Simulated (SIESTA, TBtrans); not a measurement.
# Transport through 17 atomic layers of AlAs(001), As-terminated, between Au(100) leads (relaxed at zero bias, lead layers held), part 3 of 3

Aim: how much does the transmission of 17 atomic layers of AlAs(001), As-terminated, between Au(100) leads (relaxed at zero bias, lead layers held) hang on the level of theory, and what does each level cost? The current runs along the third cell vector; the first and last atoms are layers of the leads.

SIESTA 5.4.2 and TBtrans 5.4.2; PBE, numerical atomic orbitals (DZP), PseudoDojo norm-conserving files converted to PSML; other levels are named step by step (the session's first sound run).

So far, conductance (G₀): step 5 (T(E) at 0 V, case PBE, DZP, periodic) 3.6e-4. Also open channels of the lead: step 5 1.92.

## Step 7: T(E) at 0 V, case basis SZP

This step: PBE, numerical atomic orbitals (SZP), PseudoDojo norm-conserving files converted to PSML; Hamiltonian of the periodic cell between leads' self-energies (TBtrans 5.4.2).

TBT.fdf reads:

```
TS.Voltage 0 eV
TBT.HS DEV.TSHS
%block TBT.k
  12 0 0 0.0
  0 12 0 0.0
  0 0 1 0.0
%endblock TBT.k
%block TBT.Contour.line
  from -1.02 eV to 1.02 eV
  delta 0.04 eV
  method mid-rule
%endblock TBT.Contour.line
TBT.T.Bulk true
TBT.DOS.Gf true
TBT.T.Eig 0
TBT.Elecs.Eta 0.0001 eV
%include DEV.fdf
```

Started as:

```
$ OMP_NUM_THREADS=1 mpirun -n 4 tbtrans TBT.fdf > szp.tbt0.out
```

What it wrote:

```text
[set-up: chosen lines alone; mixer, timer, moment and ruler lines and repeats of a warning are left out throughout]
                           *  WELCOME TO TBtrans  *
reinit: Reading from file TBT.fdf
reinit: System Label: DEV
tbt: Number of transport k-points = 74
tbt: Electronic temperature (reference)             =  300.0000 K
tbt: No applied bias
tbt:           >> Electrodes <<
tbt: >> Left
tbt:   Chemical shift                               =    0.000000 eV
tbt:   Electronic temperature                       =  300.000000 K
[...]
tbt:   Electronic temperature                       =  300.000000 K
tbt:   Electrode self-energy imaginary Eta          =  0.1000E-03 eV
ts:              >> TBtrans contour <<
 Left principal cell is perfect!
 Right principal cell is perfect!
Region (27): [A]-device
  [ 9 -- 35 ]
  [ 1 -- 8 ]
  [ 9 -- 14 ]
  [ 36 -- 43 ]
  [ 29 -- 35 ]
Region (5): [TRI] device region
tbt: [memory] sum of electrode and sparse: 8.704 MB
tbt: Estimated file size of DEV.TBT.nc: 7.769 MB
[...]
Currents (ensure entire Fermi function window):
Left -> Right, V [V] / I [A]:  0.00000     V /  0.00000     A
Left -> Right, V [V] / P [W]:  0.00000     V /  0.00000     W
```

Wall time 2.4 min (4 MPI ranks of Arm Neoverse V1, shared host); peak memory 0.21 GiB.

This step gave:

```yaml
transmission_at_the_fermi_level: 3.20e-4
open_channels_of_the_lead: 1.868
conductance: 3.30e-4 G₀
conductance_per_area: 1.47e11 S/m²
```

One spin. The transmission by energy, zero at the Fermi level:

| energy (eV) | transmission |
| --- | --- |
| -1.000 | 0.00698 |
| -0.960 | 0.00563 |
| -0.880 | 0.00490 |
| -0.840 | 0.00413 |
| -0.800 | 0.00313 |
| -0.720 | 0.00189 |
| -0.680 | 0.00151 |
| -0.640 | 0.00122 |
| -0.560 | 8.9e-4 |
| -0.520 | 7.9e-4 |
| -0.440 | 7.6e-4 |
| -0.400 | 0.00117 |
| -0.360 | 0.00327 |
| -0.280 | 0.00188 |
| -0.240 | 0.00178 |
| -0.200 | 4.1e-4 |
| -0.120 | 3.6e-4 |
| -0.080 | 3.9e-4 |
| -0.040 | 3.4e-4 |
| 0.000 | 3.2e-4 |
| 0.040 | 3.1e-4 |
| 0.080 | 3.2e-4 |
| 0.120 | 3.4e-4 |
| 0.200 | 3.2e-4 |
| 0.240 | 3.5e-4 |
| 0.280 | 3.6e-4 |
| 0.360 | 3.8e-4 |
| 0.400 | 3.9e-4 |
| 0.440 | 4.2e-4 |
| 0.520 | 5.0e-4 |
| 0.560 | 5.6e-4 |
| 0.640 | 7.7e-4 |
| 0.680 | 0.00100 |
| 0.720 | 0.00183 |
| 0.800 | 0.00189 |
| 0.840 | 0.00290 |
| 0.880 | 0.00446 |
| 0.960 | 0.00746 |
| 1.000 | 0.00785 |

The conductance is 3.3e-4 G0, 7.1 % under that of the case PBE, DZP, periodic. A single transverse k-point gives 62 % of T at the Fermi level, so the value hangs on the mesh. Per area that is a resistance of 6.80 Ω µm².

## Step 8: Levels compared

This step: transmission of one junction over levels of basis, functional and code, with cost (SIESTA post-processed).

The levels are set side by side. They share one geometry, unless a row names other leads, so they differ by the settings that each row names.

Times from shared hosts. Ladder, by row:

| level | program | T at E_F, sum over listed spins | conductance (G0) | r.m.s. of T(E) from the first row | core-minutes, all zero-bias steps |
| --- | --- | --- | --- | --- | --- |
| PBE, DZP, periodic | TBtrans | 3.43e-4 | 3.55e-4 | 0 | 71.76 |
| basis SZP | TBtrans | 3.20e-4 | 3.30e-4 | 0.003719 | 29.48 |

1e-10 stands for smaller values and for energies where a level's lead has no channel. Transmission against energy, zero at the Fermi level:

| energy (eV) | PBE, DZP, periodic | basis SZP |
| --- | --- | --- |
| -1.000 | 0.0331 | 0.00698 |
| -0.920 | 0.00558 | 0.00523 |
| -0.800 | 0.00357 | 0.00313 |
| -0.720 | 0.00213 | 0.00189 |
| -0.600 | 0.00116 | 0.00103 |
| -0.520 | 8.7e-4 | 7.9e-4 |
| -0.440 | 7.9e-4 | 7.6e-4 |
| -0.360 | 0.00277 | 0.00327 |
| -0.320 | 0.00122 | 8.8e-4 |
| -0.240 | 0.00439 | 0.00178 |
| -0.160 | 4.1e-4 | 3.8e-4 |
| -0.040 | 3.9e-4 | 3.4e-4 |
| 0.000 | 3.4e-4 | 3.2e-4 |
| 0.040 | 3.3e-4 | 3.1e-4 |
| 0.160 | 3.5e-4 | 3.2e-4 |
| 0.240 | 3.9e-4 | 3.5e-4 |
| 0.320 | 4.7e-4 | 4.0e-4 |
| 0.440 | 4.8e-4 | 4.2e-4 |
| 0.520 | 6.0e-4 | 5.0e-4 |
| 0.600 | 9.1e-4 | 6.5e-4 |
| 0.720 | 0.00159 | 0.00183 |
| 0.800 | 0.00350 | 0.00189 |
| 0.920 | 0.00611 | 0.00777 |
| 1.000 | 0.00821 | 0.00785 |

## Step 9: Summary of results

| Property | Result |
| --- | --- |
| conductance, PBE, DZP, periodic | 3.6e-4 G₀ |
| conductance, basis SZP | 3.3e-4 G₀ |
| largest force component left on a free atom in the relaxation shown, at its settings | 0.0436 eV/Å |

The conductance is 3.6e-4 G0 by PBE, DZP, periodic and spans 3.3e-4 (basis SZP) to 3.6e-4 G0 (PBE, DZP, periodic) over the 2 levels of the ladder counted here; side tests aren't counted. So the choice hardly matters here. In the case PBE, DZP, periodic the junction passes 0.019 % of what the lead's channels allow, which is tunnelling. Among rungs that give a conductance the cost spans 29 to 72 core-minutes on shared hosts, where costs within about 30 % count as alike and the number of cycles enters too; among the ladder's rungs the cheapest within 10 % of the conductance by PBE, DZP, periodic is basis SZP, a match at the Fermi level that need not hold over the whole curve. In the case basis SZP T(E) doesn't run one way near the Fermi level; it lies from 3.1e-4 to 3.9e-4 within 0.08 eV. The transverse mesh and the energy step were not refined, so the conductance is not shown to be converged. The barrier is strained to the lead's lattice, with one termination and registry; semilocal functionals give it too small a gap. Spin-orbit coupling is left out. Of the session's 8 records, 1 is not shown: repeated electrode runs and relaxations, cycles of the same form as earlier ones, some side tests of settings, or summaries that rest on unsound runs.

[Logs are printed without paths, hosts, clocks, repeated set-up lines and the standing remarks that a program may print on its own settings, such as how far it seeks lower states.]

[Hosts, paths, dates, database ids (printed as entryN), source tags and the programs' standing remarks are cut or masked in the printed files.]

[The hand estimate by Mott's formula is printed only where it lies within 25 % of the full integral.]
